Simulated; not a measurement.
## K(110) slab, 3 layers: a soft mode frozen in

Aim: this structure of K(110) slab, 3 layers is to be tested for unstable modes, and one is followed downhill.

Calculated with an electronic-structure code; DFT LDA, scalar-relativistic, plane waves, PAW; PAW set soft_1.

**1. Set-up**

The cell holds 3 atoms: 3 K. Its edges and angles: a = 4.358 Å, b = 4.358 Å, c = 38.649 Å, α = 90.0°, β = 90.0°, γ = 64.6°. It derives from K. Vacuum lies along c.

**2. Response at finite wavevector**

The cell comes from relaxations at this level that are not shown. Stability and thermal properties need the whole zone. Linear response on a 4×4×1 q mesh gives force constants as far as a supercell of that size would.

The input, input.yaml:

```yaml
crystal:
  lattice:
    - [2.3290284513, 3.6828678671, 0.0]
    - [-2.3290284513, 3.6828678671, 0.0]
    - [0.0, 0.0, 38.6492706294]
  atoms:
    - { symbol: K, position: [0.0, 0.0, 0.1692458208] }
    - { symbol: K, position: [0.5, 0.5, 0.2642303421] }
    - { symbol: K, position: [0.0, 0.0, 0.3592148634] }
  periodic: [true, true, false]
kpoints:
  mp_grid: { grid: [12, 12, 1] }
hamiltonian:
  xc: lda
  pseudopotentials: { kind: paw, paw: { folder: soft_1 }, xc_functional: pbe }
scf:
  occupations: { method: methfessel_paxton, width: 0.2 }
output:
  eigenvalues: true
phonons:
  method: dfpt
  qmesh: [4, 4, 1]
  temperatures: { t_max: 1000, t_step: 50 }
  qpath:
    path: [[0.0, 0.0, 0.0], [0.5, 0.5, 0.0], [0.65001904, 0.34998096, 0.0]]
    npoints: 10
```

Started as:

```console
$ dft run input.yaml --threads 4 --pin off --max-ram 16384MiB --backend cpu --events-out ev --progress --plain --runs-dir out
```

Numbers of over 12 decimals in the logs are rounded to 6 here.

Output:

```text
Warning: crystal.symmetry: narrowed to the stabiliser of the run's FFT grids — unitary ops 8 → 4. A phonons.method: dfpt run fills in the rows of the dynamical matrix that it does not solve by its symmetry operations, which is exact only for operations that map its FFT grids onto themselves: filled in by any other, the frequencies could depend on the order in which like atoms are typed, or, by more than the grids' own error, on where the crystal sits among the grids' points. Excluded: 4 operations. The run can therefore solve more perturbations, solve them on more k-points, or both, and cost more. [rest of the remark cut]
Engine: dft, aarch64-unknown-linux-gnu
Pseudopotentials: kind: paw
Pseudopotential: K, paw, valence charge 9, recommended cutoff 420 eV (normal), soft_1/K.paw
Functional definition: SPW92
  exchange = slater_x
  correlation = pw_c
Crystal: 3 atoms, lattice volume = 663.029 Å³
Basis set: ecut = 420 eV, 12967 PW (Γ), exchange–correlation on 60×60×540 points (8 copies of the dense FFT grid, shifted against one another)
Bands: 18, of which v1, the nominal top of the filled ones, is band 14 counted from 1 (13 counted from 0)
Symmetry: 8 space group operations
k-points: 43 of 144 (irreducible under 4 space group operations)
Non-local potential: K, projectors of the file, l = 0: 3, l = 1: 2, l = 2: 2
PAW form: soft (Blöchl's): semilocal exchange-correlation on the pseudo side does not see the compensation charge
PAW frozen core: K, regenerated for the run's functional, and the local potential with it (the file was generated under x = pbe(κ = 0.804, μ = 0.219515), c = pbe(β = 0.066725))
PAW one-centre angular grid: K, 110 points (default); XC on 64 Gauss nodes
Initial density: superposition of atomic densities (neutral atoms: chi_scale 0, normalization atom)
Initial wavefunctions: pseudopotential atomic-orbital guess
Functional: x = slater, c = lda
SCF iter   1: F=—  HF=-4488.625137 eV  |F-HF|=—  |Δ(HF+E_count)|=         —  Δρ=3.35e-3  dr2=9.27e-1  ethr=3.10e-3  ⟨swp⟩=13.1  Hψ=6422  notcnv=0
preconditioner: auto → LDOS  [metal: Δε(μ)=0.067 eV  Ē_g=2.271 eV  σ=0.200 eV  W_gap=0.28  n_scr=22 (ndim 8)  ℏωp=2.5 eV  f_vac=0.649  D(μ)=2.26/eV (n_scr^D=8)  β→1.0]
SCF iter   2: F=—  HF=-4488.475191 eV  |F-HF|=—  |Δ(HF+E_count)|=   1.50e-1  S|Δr|=    0.00e0  Δρ=2.14e-3  dr2=3.79e-2  ethr=3.10e-3  ⟨swp⟩=3.3  Hψ=1709  notcnv=0
SCF iter   3: F=—  HF=-4488.468779 eV  |F-HF|=—  |Δ(HF+E_count)|=   6.41e-3  S|Δr|=    0.00e0  Δρ=1.20e-3  dr2=1.98e-2  ethr=1.40e-4  ⟨swp⟩=2.0  Hψ=1357  notcnv=0
SCF iter   4: F=—  HF=-4488.464980 eV  |F-HF|=—  |Δ(HF+E_count)|=   3.80e-3  S|Δr|=    0.00e0  Δρ=3.93e-4  dr2=2.33e-3  ethr=7.35e-5  ⟨swp⟩=2.7  Hψ=1117  notcnv=0
SCF iter   5: F=—  HF=-4488.464487 eV  |F-HF|=—  |Δ(HF+E_count)|=   4.93e-4  S|Δr|=    0.00e0  Δρ=1.02e-4  dr2=2.11e-4  ethr=8.63e-6  ⟨swp⟩=2.3  Hψ=1388  notcnv=0
SCF iter   6: F=—  HF=-4488.464457 eV  |F-HF|=—  |Δ(HF+E_count)|=   2.96e-5  S|Δr|=    0.00e0  Δρ=1.45e-5  dr2=4.12e-6  ethr=7.82e-7  ⟨swp⟩=2.4  Hψ=1195  notcnv=0
SCF iter   7: F=—  HF=-4488.464456 eV  |F-HF|=—  |Δ(HF+E_count)|=   1.27e-6  S|Δr|=    0.00e0  Δρ=2.22e-6  dr2=2.32e-7  ethr=1.53e-8  ⟨swp⟩=2.2  Hψ=1258  notcnv=0
SCF iter   8: F=—  HF=-4488.464558 eV  |F-HF|=—  |Δ(HF+E_count)|=   1.02e-4  S|Δr|=    0.00e0  Δρ=6.67e-7  dr2=5.62e-9  ethr=8.59e-10  ⟨swp⟩=2.1  Hψ=947  notcnv=0
SCF iter   9: F=—  HF=-4488.464558 eV  |F-HF|=—  |Δ(HF+E_count)|=   3.88e-9  S|Δr|=    0.00e0  Δρ=1.80e-7  dr2=3.79e-10  ethr=2.08e-11  ⟨swp⟩=2.3  Hψ=1408  notcnv=0
SCF iter  10: F=—  HF=-4488.464558 eV  |F-HF|=—  |Δ(HF+E_count)|=  2.64e-10  S|Δr|=    0.00e0  Δρ=7.56e-8  dr2=4.28e-11  ethr=1.40e-12  ⟨swp⟩=2.1  Hψ=1287  notcnv=0
SCF iter  11: F=-4488.464558 eV  HF=-4488.464558 eV  |F-HF|=5.46e-11  |Δ(HF+E_count)|=  1.64e-11  S|Δr|=    0.00e0  Δρ=2.16e-8  dr2=8.24e-12  ethr=1.00e-12  ⟨swp⟩=10.7  Hψ=4940  notcnv=0
SCF 1 converged in 11 iterations: F = -4488.464558 eV  dr2 = 8.24e-12
  greatest PAW one-centre occupation: 0.986 electrons in one spin orbital (limit 2), on the K atom at site 2 (counted from 0), in its partial waves of l = 0
phonons: the bands overlap, so this run is a metal and interpolates without the dipole-dipole term. If the crystal is really an insulator or semiconductor, its LO-TO splitting is missing
NSCF: frozen V_eff on 43 k-points
WARN: eigensolver did not converge in 9 slots of this pass, the one above among them; of largest residual over every band (k=3): 1 band(s) unlocked (lowest unlocked band 17, counted from 0; max residual 7.24e-5 eV among the unlocked bands, 7.24e-5 eV over every band); of lowest unlocked band (k=3): band 17
NSCF: frozen V_eff on 43 k-points
DFPT response loops at q = (0, 0, 0) (fractional): preconditioner auto → none (partly filled bands, converged f_vac=0.662); β = 0.50; Broyden in place of MSR1
NSCF: frozen V_eff on 288 k-points
DFPT response loops at q = (0, 0.25, 0) (fractional): mixed as the last ones told, above
NSCF: frozen V_eff on 148 k-points
DFPT response loops at q = (0, -0.5, 0) (fractional): mixed as the last ones told, above
NSCF: frozen V_eff on 156 k-points
DFPT response loops at q = (0.25, 0.25, 0) (fractional): mixed as the last ones told, above
NSCF: frozen V_eff on 288 k-points
DFPT response loops at q = (0.25, -0.5, 0) (fractional): mixed as the last ones told, above
NSCF: frozen V_eff on 156 k-points
DFPT response loops at q = (0.25, -0.25, 0) (fractional): mixed as the last ones told, above
NSCF: frozen V_eff on 86 k-points
DFPT response loops at q = (-0.5, -0.5, 0) (fractional): mixed as the last ones told, above
SCF converged after 11 iterations
Stability not checked: this state was not tested for a lower state beside it, because cold or Methfessel-Paxton smearing, or corrected tetrahedra, fill the levels in a way that the test cannot read (fill_not_monotonic; see scf.lower_state_search)
Free energy (F): -4488.464558 eV
Harris-Foulkes:  -4488.464558 eV  (|F-HF|=5.46e-11)
Internal energy: -4488.459789 eV  (E = F + TS)
E sigma→0 (E₀):  -4488.463366 eV
Entropy (-TS):   -0.004770 eV (-1.590 meV/atom)
Fermi energy:    -2.597958 eV
--- Per-component energies (eV) ---
  E_band       = -544.094886
  E_kinetic    = 757.229360
  E_local      = -25854.576904  (includes V_loc(G=0)·N_el)
  E_nonlocal   = 47.833540
  E_hartree    = 12542.101506
  E_xc         = -394.532895
  E_vxc        = -485.357543  (∫ρ·V_xc dr)
  E_paw        = -2229.115294  (= ΣΔE_a)
  E_vpaw       = -93.426046  (= ΣTr[D̂ρ^β])
  E_aug_tail   = -0.000012  (compensation charges beyond the density's cutoff)
  E_ewald      = 10641.828410
  E_core_change = 0.772501  (= ΣΔE_core)
  E_smearing   = -0.004770  (= −TS)
  E_closure    = 0.000000  (closes the sum)
  Σ components = -4488.464558   (vs F -4488.464558, Δ=0.00e0)
--- Band table (eV; the first three rows and the last of 43) ---
  k-point 0: bands = [... 10 lower, -18.0019, -17.9834, -4.7694, -4.1582, -3.2118, -1.9858, -1.2941, -0.4714]
  k-point 1: bands = [... 10 lower, -18.0060, -17.9865, -4.6900, -4.0806, -3.1353, -1.9407, -1.2322, -0.4207]
  k-point 2: bands = [... 10 lower, -18.0199, -17.9920, -4.4556, -3.8522, -2.9111, -1.8065, -1.0527, -0.2739]
  k-point 42: bands = [... 10 lower, -18.0347, -18.0207, -2.1374, -1.8773, -1.5753, -1.5463, -0.9798, -0.7634]
--- Phonons (Γ-DFPT): 9 representative perturbations + reference (Σ response iterations 50) ---
  ASR residual: 4.626e-5 → 0.000e0 eV/Å²; symmetrization residual: 6.171e-6 eV/Å²
  The last average, over the group as it would stand without the narrowing to the FFT grids, took up to 1.485e-6 eV/Å² of the zone centre's force constants
  ASR residual per site (eV/Å²): 2.90e-5 4.63e-5 3.36e-5
  Γ frequencies (cm⁻¹): -14.34 -8.13 0.00 0.00 0.00 24.67 42.29 42.83 74.37
--- Phonons (arbitrary-q DFPT): 7 irreducible q on the 4×4×1 mesh ---
  q = [0.0000, 0.0000, 0.0000] (star 1, of the zone-centre solve; hermiticity 2.33e-5, symmetrization 5.41e-13, taken by the last average 2.80e-6): -14.34 -8.13 -0.00 0.00 0.00 24.67 42.29 42.83 74.37
  q = [0.0000, 0.2500, 0.0000] (star 4, 9 solved perturbations on 144 of 144 k-point pairs: no pair is spared here; hermiticity 8.13e-6, symmetrization 5.54e-8, taken by the last average 4.33e-6): 17.52 22.09 29.51 31.95 39.95 56.26 57.26 67.52 73.05
  q = [0.0000, -0.5000, 0.0000] (star 2, 9 solved perturbations on 74 of 144 k-point pairs; hermiticity 1.39e-5, symmetrization 1.43e-8, taken by the last average 3.16e-6): 25.14 32.44 38.87 43.13 47.37 56.90 80.33 84.87 85.13
  q = [0.2500, 0.2500, 0.0000] (star 2, 9 solved perturbations on 78 of 144 k-point pairs; hermiticity 1.72e-5, symmetrization 3.89e-8, taken by the last average 5.04e-6): -10.03 34.89 40.55 43.90 56.02 56.38 59.62 60.49 72.93
  q = [0.2500, -0.5000, 0.0000] (star 4, 9 solved perturbations on 144 of 144 k-point pairs: no pair is spared here; hermiticity 2.14e-5, symmetrization 7.35e-9, taken by the last average 3.04e-6): 21.31 31.94 53.09 55.76 62.48 68.75 77.33 79.71 79.82
  q = [0.2500, -0.2500, 0.0000] (star 2, 9 solved perturbations on 78 of 144 k-point pairs; hermiticity 1.17e-5, symmetrization 5.87e-8, taken by the last average 3.13e-6): 30.71 41.93 46.86 56.16 59.87 61.20 67.42 76.88 77.29
  q = [-0.5000, -0.5000, 0.0000] (star 1, 9 solved perturbations on 43 of 144 k-point pairs; hermiticity 4.49e-6, symmetrization 4.68e-8, taken by the last average 7.06e-6): -16.31 39.19 49.41 56.99 67.59 71.67 82.29 84.79 85.99
  sum rule: each row above includes the acoustic sum rule's correction from the zone centre's row sums; it moved no ω² by more than (0.57 cm⁻¹)²
  mesh force constants: q→R imaginary residual 2.57e-18; ASR residual 4.626e-5 → 0.000e0 eV/Å²; symmetrization residual 4.441e-16 eV/Å²
  interpolated dispersion: 21 rows × 9 modes
  density of states and harmonic sums: on the 16×16×1 q-mesh, interpolated from the force constants of a 4×4×1 supercell (no non-analytic term)
  largest difference from the sums on the solved wave vectors: F 8.34e-2 eV, S 1.03e-4 and C_V 1.97e-5 eV/K
  zero-point energy: 0.028400 eV/cell   skipped modes (ω ≤ 0): 26, of them read as no rigid motion or as one in doubt: 23 (2.617e-1 modes/cell left out, lowest -16.31 cm⁻¹)   left out of the sums: 3.04e-2 of the cell's modes: C_V's classical limit lies that fraction below 3 k_B per atom; for a crystal, a wire or a layer, F and S can be off by more, and a phonons.interpolated_qmesh denser along its periods is the remedy for the sampling
```

Elapsed: 47 min, on 4 threads of Arm Neoverse V1, shared host; peak memory 4.8 GiB; 3.1 h of CPU time.

This step gave:

```yaml
gap_on_the_k_mesh: 0 eV
sum_rule_residual_before_enforcement: 4.63e-5 eV/Å²
lowest_frequency_on_the_path: -16.31 cm⁻¹
point_group: mmm
highest_frequency_on_the_path_or_at_a_solved_wavevector: 86 cm⁻¹
area_per_atom: 5.718 Å²
highest_optical_mode_at_the_zone_centre_no_lo_to_term: 74.37 cm⁻¹
lowest_optical_zone_centre_mode: -14.34 cm⁻¹
lowest_mode_on_the_q_mesh_acoustic_modes_at_gamma_apart: -16.31 cm⁻¹
```

Frequencies (cm⁻¹) solved at each irreducible wavevector; negative means imaginary. Frequencies by wavevector, by row:

| q in reciprocal lattice units | star | mode 1 | mode 2 | mode 3 | mode 4 | mode 5 | mode 6 | mode 7 | mode 8 | mode 9 |
| --- | --- | --- | --- | --- | --- | --- | --- | --- | --- | --- |
| 0 0 0 | 1 | -14.3 | -8.1 | 0 | 0 | 0 | 24.7 | 42.3 | 42.8 | 74.4 |
| 0 0.25 0 | 4 | 17.5 | 22.1 | 29.5 | 31.9 | 40 | 56.3 | 57.3 | 67.5 | 73 |
| 0 -0.5 0 | 2 | 25.1 | 32.4 | 38.9 | 43.1 | 47.4 | 56.9 | 80.3 | 84.9 | 85.1 |
| 0.25 0.25 0 | 2 | -10 | 34.9 | 40.5 | 43.9 | 56 | 56.4 | 59.6 | 60.5 | 72.9 |
| 0.25 -0.5 0 | 4 | 21.3 | 31.9 | 53.1 | 55.8 | 62.5 | 68.8 | 77.3 | 79.7 | 79.8 |
| 0.25 -0.25 0 | 2 | 30.7 | 41.9 | 46.9 | 56.2 | 59.9 | 61.2 | 67.4 | 76.9 | 77.3 |
| -0.5 -0.5 0 | 1 | -16.3 | 39.2 | 49.4 | 57 | 67.6 | 71.7 | 82.3 | 84.8 | 86 |

Interpolated from a 4×4×1 q mesh. The phonon branches at the labelled points (cm⁻¹):

| point | branch 1 | branch 2 | branch 3 | branch 4 | branch 5 | branch 6 | branch 7 | branch 8 | branch 9 |
| --- | --- | --- | --- | --- | --- | --- | --- | --- | --- |
| Γ | -14 | -8 | 0 | 0 | 0 | 25 | 42 | 43 | 74 |
| halfway | -10 | 35 | 40 | 44 | 56 | 56 | 60 | 60 | 73 |
| Y | -16 | 39 | 49 | 57 | 68 | 72 | 82 | 85 | 86 |
| halfway | 1 | 35 | 56 | 58 | 71 | 72 | 80 | 83 | 83 |
| C0 | 28 | 31 | 55 | 66 | 73 | 75 | 76 | 76 | 76 |

The phonon branches as a text plot (rows in cm⁻¹; labels by their first letter):

```
     84 |                                ******************
     80 |                            ********      *************
     75 |*****************        ***                       *****
     71 |                 **********************************    *
     67 |                     ****   ****************           *
     63 |                 ****    ***                      *****
     58 |                 ********       ***********************
     54 |             ********    *******          ****         *
     50 |         ********    ****       **********
     46 |  *******    ********    *******
     41 |***************************************
     37 |         ************                  *******
     33 |         ****                                 **********
     28 |      ***    ****                                      *
     24 |*************                                        **
     20 |      ***                                          **
     16 |      ***                                         *
     11 |  ****                                          **
      7 |  ****
      3 |                                              **
     -1 |******
     -6 |  ***********
    -10 |**           ************                   **
    -14 |**                       *******************
         Γ                                    Y                 C
```

Symmetry leaves 7 wavevectors to solve. The lowest mode among them, the acoustic zeros apart, lies at q = (-0.5, -0.5, 0) and is imaginary, 16.3i cm⁻¹, so the energy falls along it.

**3. The mode frozen in, largest atomic shift 0 Å**

The mode followed lies at q = (-0.5, -0.5, 0) with frequency 16.3i cm⁻¹, the softest among the wavevectors solved. At small amplitude the distorted cell has space group no. 59 by a symmetry search on the positions. The undistorted cell that holds it gives the zero of energy on the same k mesh.

System of this step: K(110) slab, 3 layers. The cell holds 6 atoms: 6 K. Its edges and angles: a = 4.658 Å, b = 7.366 Å, c = 38.649 Å, α = 90.0°, β = 90.0°, γ = 90.0°. It derives from K. Vacuum lies along c.

input.yaml, the sections that differ from step 2:

```yaml
crystal:
  lattice:
    - [4.6580569026, 0.0, 0.0]
    - [0.0, 7.3657357343, 0.0]
    - [0.0, 0.0, 38.6492706294]
  atoms:
    - { symbol: K, position: [0.0, 0.0, 0.1692458208] }
    - { symbol: K, position: [0.5, 0.5, 0.1692458208] }
    - { symbol: K, position: [0.0, 0.5, 0.2642303421] }
    - { symbol: K, position: [0.5, 0.0, 0.2642303421] }
    - { symbol: K, position: [0.0, 0.0, 0.3592148634] }
    - { symbol: K, position: [0.5, 0.5, 0.3592148634] }
  periodic: [true, true, false]
kpoints:
  mp_grid: { grid: [8, 6, 1] }
output:
  forces: true
  stress: true
  eigenvalues: true
# hamiltonian, scf: as in step 2
# phonons: removed
```

Output:

```text
[...]
Crystal: 6 atoms, lattice volume = 1326.057 Å³
Basis set: ecut = 420 eV, 25947 PW (Γ)
Bands: 33, of which v1, the nominal top of the filled ones, is band 27 counted from 1 (26 counted from 0)
Symmetry: 16 space group operations
[...]
k-points: 20 of 48
[...]
k-point 1: bands = [... 23 lower, -17.9777, -4.6750, -4.0708, -3.1237, -2.7495, -2.2188, -1.9353, -1.4294, ... 2 higher]
  k-point 2: bands = [... 23 lower, -17.9963, -4.4080, -3.8101, -3.4152, -2.8710, -2.8502, -1.9657, -1.7876, ... 2 higher]
  k-point 19: bands = [... 23 lower, -17.9912, -2.3321, -2.3321, -2.2550, -2.2550, -1.9608, -1.9608, -1.6054, ... 2 higher]
  ° read free of the cell's end (the report's vacuum.weakly_bound_levels)
[key lines of the parts left out:]
SCF converged after 8 iterations
Free energy (F): -8976.942069 eV
Fermi energy:    -2.590618 eV
P = ½ c Tr σ = -0.0094 N/m
```

Run time: 18 s. Hardware: 4 threads; peak memory 1.8 GiB.

Numbers from this step:

* energy from the undistorted cell: 0 meV/atom

**4. The mode frozen in, largest atomic shift 0.45 Å**

The atoms are moved along the unstable eigenvector, the largest shift by 0.45 Å, with the cell fixed.

The program solves this slab on a cell height of its own, 40.2 Å, in place of the one typed.

input.yaml, the sections that differ from step 3:

```yaml
crystal:
  lattice:
    - [4.6580569026, 0.0, 0.0]
    - [0.0, 7.3657357343, 0.0]
    - [0.0, 0.0, 38.6492706294]
  atoms:
    - { symbol: K, position: [0.0, 0.0, 0.1581304147] }
    - { symbol: K, position: [0.5, 0.5, 0.1803612269] }
    - { symbol: K, position: [0.0, 0.5, 0.2758735114] }
    - { symbol: K, position: [0.5, 0.0, 0.2525871728] }
    - { symbol: K, position: [0.0, 0.0, 0.3480994573] }
    - { symbol: K, position: [0.5, 0.5, 0.3703302695] }
  periodic: [true, true, false]
# kpoints, hamiltonian, scf, output: as in step 3
```

Output:

```text
[...]
k-point 1: bands = [... 23 lower, -17.9257, -4.6183, -4.0077, -3.0686, -2.6925, -2.1472, -1.9521, -1.3483, ... 2 higher]
  k-point 2: bands = [... 23 lower, -17.9369, -4.3522, -3.7531, -3.3563, -2.8738, -2.7402, -1.9896, -1.6992, ... 2 higher]
  k-point 19: bands = [... 23 lower, -17.9384, -2.2770, -2.2770, -2.2021, -2.2021, -1.8806, -1.8806, -1.5723, ... 2 higher]
  ° read free of the cell's end (the report's vacuum.weakly_bound_levels)
[key lines of the parts left out:]
SCF converged after 8 iterations
Free energy (F): -8976.950177 eV
Fermi energy:    -2.537332 eV
P = ½ c Tr σ = -0.1256 N/m
```

Wall time 18 s (4 threads); peak memory 1.8 GiB.

Numbers from this step:

```yaml
energy_from_the_undistorted_cell: -1.218 meV/atom
```

The energy, extrapolated to zero smearing, is -1.22 meV/atom against the undistorted cell.

**5. Energy along the mode, all amplitudes (two of the runs are shown above)**

An imaginary frequency means negative curvature, so the energy should fall and then rise again as anharmonic terms take over.

Numbers from this step:

```yaml
depth_at_the_lowest_point_sampled: 1.218 meV/atom
largest_atomic_shift_at_that_point: 0.45 Å
```

Energy from the parent against largest atomic shift:

| largest atomic shift (Å) | energy from the parent (meV/atom) |
| --- | --- |
| 0.000 | 0 |
| 0.040 | -0.025 |
| 0.080 | -0.1 |
| 0.140 | -0.293 |
| 0.220 | -0.652 |
| 0.320 | -1.10 |
| 0.450 | -1.22 |
| 0.600 | 0.253 |

Displacement at unit largest shift by atom:

| atom | x (Å) | y (Å) | z (Å) | size |
| --- | --- | --- | --- | --- |
| K1 | 0.00 | 0.00 | -0.95 | 0.95 |
| K2 | 0.00 | 0.00 | 0.95 | 0.95 |
| K3 | 0.00 | 0.00 | 1.00 | 1.00 |
| K4 | 0.00 | 0.00 | -1.00 | 1.00 |
| K5 | 0.00 | 0.00 | -0.95 | 0.95 |
| K6 | 0.00 | 0.00 | 0.95 | 0.95 |

The lowest of the steps tried is at 0.45 Å, 1.22 meV/atom below the parent; the bottom of the well need not coincide with a step.

(Continued in part 2 of 3.)

[Logs are printed without paths, hosts, clocks, repeated set-up lines and the standing remarks that a program may print on its own settings, such as how far it seeks lower states.]

[Hosts, paths, dates, database ids (printed as entryN), source tags and the programs' standing remarks are cut or masked in the printed files.]
